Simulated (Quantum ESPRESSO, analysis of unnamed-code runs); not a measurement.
# BN (F-43m):Be_B (−1), modes by finite differences (Quantum ESPRESSO)

Aim: the highest vibrational modes at Be_B in BN (F-43m), charge −1, from forces under small displacements. Model: a cell of 54 host atoms with 1 B taken out and 1 Be put in.

Method: Quantum ESPRESSO plane-wave DFT, PBE, GBRV 1.5 PBE potentials; relaxation and finite-displacement force constants of a defect supercell, in Quantum ESPRESSO 7.5.

## 1. The structure

The cell holds 54 atoms: 26 B, 27 N and 1 Be. Its edges and angles: a = 7.688 Å, b = 7.688 Å, c = 7.688 Å, α = 60.0°, β = 60.0°, γ = 60.0°. It derives from BN. Nearest the centre at fractional (0.333, 0.667, 0.667): Be35 at 0.04 Å, N18 at 1.55 Å, N36 at 1.57 Å, N30 at 1.58 Å, N34 at 1.58 Å, B17 at 2.53 Å, B25 at 2.55 Å, B47 at 2.55 Å. The cell carries charge −1.

The host's cell was relaxed beforehand at this level; the supercell's shortest repeat is 7.7 Å, and it is sampled at the zone centre.

## 2. Relaxation

Harmonic modes want a structure without forces; the start is slightly displaced and has no symmetry.

Contents of pw.in:

```
&CONTROL
  calculation = 'relax'
  prefix = 'pwscf'
  outdir = './tmp'
  pseudo_dir = './pseudo'
  tprnfor = .true.
  disk_io = 'low'
  nstep = 90
  forc_conv_thr = 0.00047
  etot_conv_thr = 0.0001
/
&SYSTEM
  ibrav = 0
  nat = 54
  ntyp = 3
  ecutwfc = 45
  ecutrho = 360
  nbnd = 117
  occupations = 'smearing'
  smearing = 'fd'
  degauss = 0.00073499
  tot_charge = -1
  nosym = .true.
/
&ELECTRONS
  conv_thr = 5d-08
  electron_maxstep = 100
  mixing_beta = 0.5
/
&IONS
  ion_dynamics = 'bfgs'
/
ATOMIC_SPECIES
B     10.8100 b_pbe_v1.4.uspp.F.UPF
N     14.0070 n_pbe_v1.2.uspp.F.UPF
Be     9.0122 be_pbe_v1.4.uspp.F.UPF
CELL_PARAMETERS angstrom
   0.0000000000    5.4365683366    5.4365683366
   5.4365683366    0.0000000000    5.4365683366
   5.4365683366    5.4365683366    0.0000000000
ATOMIC_POSITIONS crystal
B      0.0000322504   -0.0007886223    0.0007920165
N      0.0825666840    0.0813639371    0.0828455034
B      0.0010868967   -0.0024449405    0.3359442157
N      0.0853574097    0.0822939415    0.4159941102
B     -0.0014694023    0.0013886938    0.6655688207
N      0.0798884210    0.0855156410    0.7497360988
B     -0.0016969115    0.3299487258   -0.0018610436
N      0.0822833728    0.4184650710    0.0808862906
B     -0.0039461130    0.3303354712    0.3367636864
N      0.0841658911    0.4161467390    0.4157002903
B      0.0001018980    0.3305316097    0.6652466027
N      0.0847986895    0.4129732469    0.7514617623
B      0.0004598183    0.6645966403    0.0019802960
N      0.0837278118    0.7497815014    0.0832436358
B      0.0036696211    0.6667461663    0.3298737902
N      0.0868179047    0.7468447375    0.4155532124
B      0.0046961793    0.6640736331    0.6674898235
N      0.0858861772    0.7490382965    0.7476527533
B      0.3344441100   -0.0012943041    0.0007734366
N      0.4167985690    0.0813372158    0.0871704493
B      0.3325895124    0.0010949664    0.3327988454
N      0.4172346219    0.0822240551    0.4145003642
B      0.3318474654   -0.0021658689    0.6713123091
N      0.4159067103    0.0785960174    0.7525448234
B      0.3355721968    0.3345626916   -0.0025072872
N      0.4147557279    0.4175606701    0.0843414597
B      0.3351897892    0.3302959167    0.3356804375
N      0.4174054126    0.4155947038    0.4169007469
B      0.3320526941    0.3345821838    0.6648734906
N      0.4197883015    0.4153469640    0.7500958206
B      0.3338198375    0.6652424307    0.0013576215
N      0.4160125635    0.7522637096    0.0839725386
B      0.3332634857    0.6620786014    0.3343597036
N      0.4178129658    0.7463707165    0.4146802874
Be     0.3350563605    0.6626488375    0.6711371328
N      0.4184909252    0.7495360112    0.7487424701
B      0.6675950170    0.0010098106   -0.0014965314
N      0.7477475247    0.0853673400    0.0827338004
B      0.6655217362    0.0018618508    0.3315688422
N      0.7527905045    0.0810746328    0.4165581851
B      0.6655644852    0.0007749259    0.6661381457
N      0.7516957093    0.0826387329    0.7451826317
B      0.6683622387    0.3268201180    0.0006403000
N      0.7488642958    0.4199516800    0.0821362322
B      0.6660891368    0.3373573813    0.3296705920
N      0.7475424364    0.4183684697    0.4189426684
B      0.6670574942    0.3359736093    0.6635853028
N      0.7495839358    0.4148939520    0.7502748251
B      0.6675018681    0.6692998370   -0.0043605645
N      0.7515634869    0.7484732769    0.0844349144
B      0.6664010863    0.6653865172    0.3326975586
N      0.7490575659    0.7501149221    0.4165737045
B      0.6697372429    0.6681597898    0.6613699272
N      0.7499371834    0.7509935315    0.7471544734
K_POINTS gamma
```

Started as:

```bash
> OMP_NUM_THREADS=1 mpirun -n 4 pw.x -in pw.in > pw.out
```

Output:

```text
[shortened: banners, details of potentials and solvers, and blank lines are left out]
     gamma-point specific algorithms are used
     bravais-lattice index     =            0
     lattice parameter (alat)  =      14.5291  a.u.
     unit-cell volume          =    2168.7083 (a.u.)^3
     number of atoms/cell      =           54
     number of atomic types    =            3
     number of electrons       =       218.00
     number of Kohn-Sham states=          117
     kinetic-energy cutoff     =      45.0000  Ry
     charge density cutoff     =     360.0000  Ry
     scf convergence threshold =      5.0E-08
     mixing beta               =       0.5000
     number of iterations used =            8  plain     mixing
     energy convergence thresh.=      1.0E-04
     force convergence thresh. =      4.7E-04
     Exchange-correlation=  SLA  PW   PBX  PBC
                           (   1   4   3   4   0   0   0)
     nstep                     =           90
     crystal axes: (cart. coord. in units of alat)
               a(1) = (   0.000000   0.707107   0.707107 )
               a(2) = (   0.707107   0.000000   0.707107 )
               a(3) = (   0.707107   0.707107   0.000000 )
     PseudoPot. # 1 for B  read from file:
     b_pbe_v1.4.uspp.F.UPF
     Pseudo is Ultrasoft + core correction, Zval =  3.0
     PseudoPot. # 2 for N  read from file:
     n_pbe_v1.2.uspp.F.UPF
     Pseudo is Ultrasoft + core correction, Zval =  5.0
     PseudoPot. # 3 for Be read from file:
     be_pbe_v1.4.uspp.F.UPF
     Pseudo is Ultrasoft, Zval =  4.0
[...]
atomic species   valence    mass     pseudopotential
     B                 3.00    10.81000     B ( 1.00)
     N                 5.00    14.00700     N ( 1.00)
     Be                4.00     9.01220     Be( 1.00)
     No symmetry found
     site n.     atom                  positions (alat units)
         1        B      tau(   1) = (   0.0000024   0.0005828  -0.0005348  )
         2        N      tau(   2) = (   0.1161136   0.1169641   0.1159165  )
         3        B      tau(   3) = (   0.2358196   0.2383170  -0.0009603  )
         4        N      tau(   4) = (   0.3523429   0.3545091   0.1185474  )
[...]
number of k points=     1  Fermi-Dirac smearing, width (Ry)=  0.0007
                       cart. coord. in units 2pi/alat
        k(    1) = (   0.0000000   0.0000000   0.0000000), wk =   2.0000000
     Dense  grid:   124812 G-vectors     FFT dimensions: (  90,  90,  90)
     Smooth grid:    44138 G-vectors     FFT dimensions: (  64,  64,  64)
     starting charge     216.9923, renormalised to     218.0000
     Self-consistent Calculation
     iteration #  1     ecut=    45.00 Ry     beta= 0.50
     total energy              =    -739.79377069 Ry
     estimated scf accuracy    <       6.70961069 Ry
     iteration #  2     ecut=    45.00 Ry     beta= 0.50
     total energy              =    -741.22393811 Ry
     estimated scf accuracy    <       0.55073026 Ry
     iteration #  3     ecut=    45.00 Ry     beta= 0.50
     total energy              =    -741.22290970 Ry
     estimated scf accuracy    <       0.13524368 Ry
[...]
[... 42 further cycles ...]
[...]
estimated scf accuracy    <       0.00000015 Ry
     iteration #  4     ecut=    45.00 Ry     beta= 0.50
     total energy              =    -741.33154480 Ry
     estimated scf accuracy    <       0.00000001 Ry
     iteration #  5     ecut=    45.00 Ry     beta= 0.50
     total energy              =    -741.33154480 Ry
     estimated scf accuracy    <          1.5E-09 Ry
     iteration #  6     ecut=    45.00 Ry     beta= 0.50
     End of self-consistent calculation
          k = 0.0000 0.0000 0.0000 (  5509 PWs)   bands (ev):
   -85.2107  -9.0590  -6.6362  -6.6034  -6.6031  -6.6030  -6.5441  -6.5440
    -6.5438  -6.3382  -5.7729  -5.7728  -5.7021  -5.7020  -5.7017  -5.1595
    -3.8479  -3.8474  -3.8470  -3.7869  -3.7863  -3.7453  -3.7450  -3.7446
    -3.5026  -3.4338  -3.4335  -3.4333   2.5831   2.5832   2.5834   2.6054
[...]
the Fermi energy is    12.3080 ev
!    total energy              =    -741.33154480 Ry
     estimated scf accuracy    <          3.4E-11 Ry
     smearing contrib. (-TS)   =       0.00000000 Ry
     internal energy E=F+TS    =    -741.33154480 Ry
     The total energy is F=E-TS. E is the sum of the following terms:
     one-electron contribution =     103.75518340 Ry
     hartree contribution      =     104.34843343 Ry
     xc contribution           =    -234.50251175 Ry
     ewald contribution        =    -714.93264988 Ry
     convergence has been achieved in   6 iterations
     Forces acting on atoms (cartesian axes, Ry/au):
     atom    1 type  1   force =    -0.00020640    0.00011498   -0.00013367
     atom    2 type  2   force =     0.00012547    0.00012775   -0.00012702
     atom    3 type  1   force =     0.00015476    0.00037303    0.00009120
     atom    4 type  2   force =    -0.00013485    0.00007314    0.00034112
[...]
Total force =     0.002522     Total SCF correction =     0.000011
     Energy error            =      1.9E-05 Ry
     Gradient error          =      5.9E-04 Ry/Bohr
     number of scf cycles    =   8
     number of bfgs steps    =   7
     energy             old  =    -741.3315257360 Ry
     energy             new  =    -741.3315448001 Ry
     CASE: energy            _new < energy            _old
     new trust radius        =       0.0014089630 bohr
     new conv_thr            =       0.0000000005 Ry
ATOMIC_POSITIONS (crystal)
B                0.0007244862       -0.0010644493       -0.0007420651
N                0.0837107852        0.0826127083        0.0829572221
B                0.0006996038       -0.0010893930        0.3333353204
N                0.0836082737        0.0822556336        0.4163065029
[...]
Self-consistent Calculation
     iteration #  1     ecut=    45.00 Ry     beta= 0.50
     total energy              =    -741.33155197 Ry
     estimated scf accuracy    <       0.00000260 Ry
     iteration #  2     ecut=    45.00 Ry     beta= 0.50
     total energy              =    -741.33155221 Ry
     estimated scf accuracy    <       0.00000032 Ry
     iteration #  3     ecut=    45.00 Ry     beta= 0.50
     total energy              =    -741.33155226 Ry
     estimated scf accuracy    <       0.00000004 Ry
     iteration #  4     ecut=    45.00 Ry     beta= 0.50
     total energy              =    -741.33155226 Ry
     estimated scf accuracy    <          4.8E-09 Ry
     iteration #  5     ecut=    45.00 Ry     beta= 0.50
     End of self-consistent calculation
          k = 0.0000 0.0000 0.0000 (  5509 PWs)   bands (ev):
   -85.2098  -9.0589  -6.6367  -6.6033  -6.6029  -6.6027  -6.5439  -6.5438
    -6.5436  -6.3385  -5.7729  -5.7727  -5.7020  -5.7019  -5.7018  -5.1604
    -3.8474  -3.8473  -3.8472  -3.7862  -3.7861  -3.7453  -3.7452  -3.7450
    -3.5038  -3.4331  -3.4330  -3.4329   2.5834   2.5835   2.5837   2.6055
[...]
the Fermi energy is    12.3085 ev
!    total energy              =    -741.33155226 Ry
     estimated scf accuracy    <          3.7E-10 Ry
     smearing contrib. (-TS)   =       0.00000000 Ry
     internal energy E=F+TS    =    -741.33155226 Ry
     The total energy is F=E-TS. E is the sum of the following terms:
     one-electron contribution =     103.75699689 Ry
     hartree contribution      =     104.34766168 Ry
     xc contribution           =    -234.50237811 Ry
     ewald contribution        =    -714.93383272 Ry
     convergence has been achieved in   5 iterations
     Forces acting on atoms (cartesian axes, Ry/au):
     atom    1 type  1   force =    -0.00010802    0.00009621   -0.00010497
     atom    2 type  2   force =     0.00004146    0.00005292   -0.00001802
     atom    3 type  1   force =     0.00009491    0.00024262    0.00008449
     atom    4 type  2   force =    -0.00005919   -0.00002894    0.00018667
[...]
Total force =     0.001409     Total SCF correction =     0.000029
     Energy error            =      7.5E-06 Ry
     Gradient error          =      3.0E-04 Ry/Bohr
     bfgs converged in   9 scf cycles and   8 bfgs steps
     (criteria: energy <  1.0E-04 Ry, force <  4.7E-04 Ry/Bohr)
     End of BFGS Geometry Optimization
     Final energy             =    -741.3315522645 Ry
Begin final coordinates
ATOMIC_POSITIONS (crystal)
B                0.0007244862       -0.0010644493       -0.0007420651
N                0.0837107852        0.0826127083        0.0829572221
B                0.0006996038       -0.0010893930        0.3333353204
N                0.0836082737        0.0822556336        0.4163065029
[...]
End final coordinates
   JOB DONE.
```

Wall time 47 s (4 MPI ranks of Arm Neoverse V2, shared host); peak memory 0.65 GiB.

Step by step:

| step | energy less that of the first step (eV) |
| --- | --- |
| 0 | 0.0000 |
| 1 | -1.0824 |
| 2 | -1.2073 |
| 3 | -1.2200 |
| 4 | -1.2240 |
| 5 | -1.2256 |
| 6 | -1.2265 |
| 7 | -1.2267 |
| 8 | -1.2268 |

The atoms that moved most (Å):

| atom | dx | dy | dz | length |
| --- | --- | --- | --- | --- |
| N18 | 0.062 | -0.051 | -0.060 | 0.100 |
| N30 | -0.049 | 0.032 | -0.062 | 0.085 |
| N36 | 0.053 | 0.047 | 0.040 | 0.082 |
| N34 | -0.025 | -0.045 | 0.062 | 0.080 |
| B33 | 0.018 | -0.001 | 0.045 | 0.048 |
| B53 | 0.036 | 0.008 | -0.031 | 0.048 |
| B7 | 0.023 | 0.019 | 0.030 | 0.042 |
| B47 | 0.000 | 0.011 | -0.040 | 0.041 |

From the first step to the last the energy fell by 1.227 eV, and the largest move was 0.10 Å (N18).

## 3. Displaced atoms

Forces at +u and −u give one row of force constants by a central difference; the threshold is tighter, since small differences of forces are read.

5 atoms, the light atom and those nearest to it (N18, N30, N34, Be35 and N36) are moved by ±0.015 Å along x, y and z, one at a time: 30 runs. The first:

Contents of pw.in:

```
&CONTROL
  calculation = 'scf'
  prefix = 'pwscf'
  outdir = './tmp'
  pseudo_dir = './pseudo'
  tprnfor = .true.
  disk_io = 'low'
/
&SYSTEM
  ibrav = 0
  nat = 54
  ntyp = 3
  ecutwfc = 45
  ecutrho = 360
  nbnd = 117
  occupations = 'smearing'
  smearing = 'fd'
  degauss = 0.00073499
  tot_charge = -1
  nosym = .true.
/
&ELECTRONS
  conv_thr = 1d-09
  electron_maxstep = 100
  mixing_beta = 0.5
  startingpot = 'file'
  startingwfc = 'file'
/
ATOMIC_SPECIES
B     10.8100 b_pbe_v1.4.uspp.F.UPF
N     14.0070 n_pbe_v1.2.uspp.F.UPF
Be     9.0122 be_pbe_v1.4.uspp.F.UPF
CELL_PARAMETERS angstrom
   0.0000000000    5.4365683366    5.4365683366
   5.4365683366    0.0000000000    5.4365683366
   5.4365683366    5.4365683366    0.0000000000
ATOMIC_POSITIONS crystal
B      0.0007244862   -0.0010644493   -0.0007420651
N      0.0837107852    0.0826127083    0.0829572221
[... 15 atom lines left out ...]
N      0.0685684929    0.7552468341    0.7555892501
[... 4 atom lines left out ...]
B      0.3356941308   -0.0033927478    0.6682918732
[... 6 atom lines left out ...]
N      0.4215891782    0.4021865854    0.7542423901
[... 3 atom lines left out ...]
N      0.4216704685    0.7538537827    0.4025786861
Be     0.3337266344    0.6659284520    0.6663176044
N      0.4216172952    0.7538434217    0.7542755342
[... 17 atom lines left out ...]
N      0.7504908903    0.7491396344    0.7495321573
K_POINTS gamma
```

Output:

```text
[shortened: banners, details of potentials and solvers, and blank lines are left out]
[banner, memory and clock lines left out]
     gamma-point specific algorithms are used
     bravais-lattice index     =            0
     lattice parameter (alat)  =      14.5291  a.u.
     unit-cell volume          =    2168.7083 (a.u.)^3
     number of atoms/cell      =           54
     number of atomic types    =            3
     number of electrons       =       218.00
     number of Kohn-Sham states=          117
     kinetic-energy cutoff     =      45.0000  Ry
     charge density cutoff     =     360.0000  Ry
     scf convergence threshold =      1.0E-09
     mixing beta               =       0.5000
     number of iterations used =            8  plain     mixing
     Exchange-correlation=  SLA  PW   PBX  PBC
                           (   1   4   3   4   0   0   0)
     crystal axes: (cart. coord. in units of alat)
               a(1) = (   0.000000   0.707107   0.707107 )
[...]
The initial density is read from file :
     ./tmp/pwscf.save/charge-density
     Self-consistent Calculation
     iteration #  1     ecut=    45.00 Ry     beta= 0.50
     total energy              =    -741.32785390 Ry
     estimated scf accuracy    <       0.01598775 Ry
     iteration #  2     ecut=    45.00 Ry     beta= 0.50
[...]
total energy              =    -741.33125380 Ry
     estimated scf accuracy    <       0.00000001 Ry
     iteration #  8     ecut=    45.00 Ry     beta= 0.50
[...]
k = 0.0000 0.0000 0.0000 (  5509 PWs)   bands (ev):
   -85.2346  -9.0591  -6.6364  -6.6041  -6.6031  -6.6005  -6.5462  -6.5456
[...]
the Fermi energy is    12.3103 ev
!    total energy              =    -741.33125380 Ry
     estimated scf accuracy    <          7.6E-10 Ry
[...]
convergence has been achieved in   8 iterations
     Forces acting on atoms (cartesian axes, Ry/au):
     atom    1 type  1   force =    -0.00046339   -0.00002469   -0.00022621
[...]
Total force =     0.023868     Total SCF correction =     0.000071
```

Run time: 6.2 s. Hardware: 4 MPI ranks; peak memory 0.64 GiB.

Force on Be35 when it is itself moved (eV/Å):

| move | Fx | Fy | Fz |
| --- | --- | --- | --- |
| −x | 0.3565 | -0.0013 | -0.0011 |
| +x | -0.3499 | -0.0015 | -0.0011 |
| −y | 0.0034 | 0.3518 | -0.0011 |
| +y | 0.0032 | -0.3546 | -0.0011 |
| −z | 0.0033 | -0.0014 | 0.3521 |
| +z | 0.0033 | -0.0014 | -0.3543 |

The 30 runs took 3.3 min together.

## 4. The modes

The force constants among the moved atoms are symmetrised, corrected on the diagonal by the sum over all atoms, weighted by the masses and diagonalised.

Frequencies (cm⁻¹): 624, 624, 624, 824, 824, 824, 876, 878, 878, 884, 884, 884, 964, 965, 965.

The highest, neighbours within 1.3 cm⁻¹ together:

| mode (cm⁻¹) | modes | mostly on | share |
| --- | --- | --- | --- |
| 964 | 3 | Be35 | 0.59 |
| 884 | 3 | 4 N atoms | 0.99 |
| 878 | 2 | 4 N atoms | 1.00 |
| 876 | 1 | 4 N atoms | 1.00 |
| 824 | 3 | 4 N atoms | 1.00 |

## 5. What came out

| Property | Result |
| --- | --- |
| atoms displaced | 5 |
| highest modes | 964 (3 modes), 884 (3 modes), 878 (2 modes), 876 cm⁻¹ |
| highest mode lies on | Be35, share 0.59 |

In words: The highest mode lies at 964 cm⁻¹, with a share of 0.59 on Be35. In the relaxed cell the nearest neighbours of Be35 are N34 at 1.66 Å, N30 at 1.66 Å and N36 at 1.66 Å. The host's spectrum isn't part of this session; modes inside it are discrete here only because the other atoms are held. The runs told in this session's steps took 4.1 min of wall time together, on 4 MPI ranks. Limits: harmonic modes at zero temperature, one cell at the zone centre, and PBE's own bond lengths, which move frequencies by a few per cent; hydrogen in a bridge or a short hydrogen bond is strongly anharmonic, and modes on the outer displaced atoms depend on the cut.

[Logs are printed without paths, hosts, clocks, repeated set-up lines and the standing remarks that a program may print on its own settings, such as how far it seeks lower states.]

[Hosts, paths, dates, database ids (printed as entryN), source tags and the programs' standing remarks are cut or masked in the printed files.]
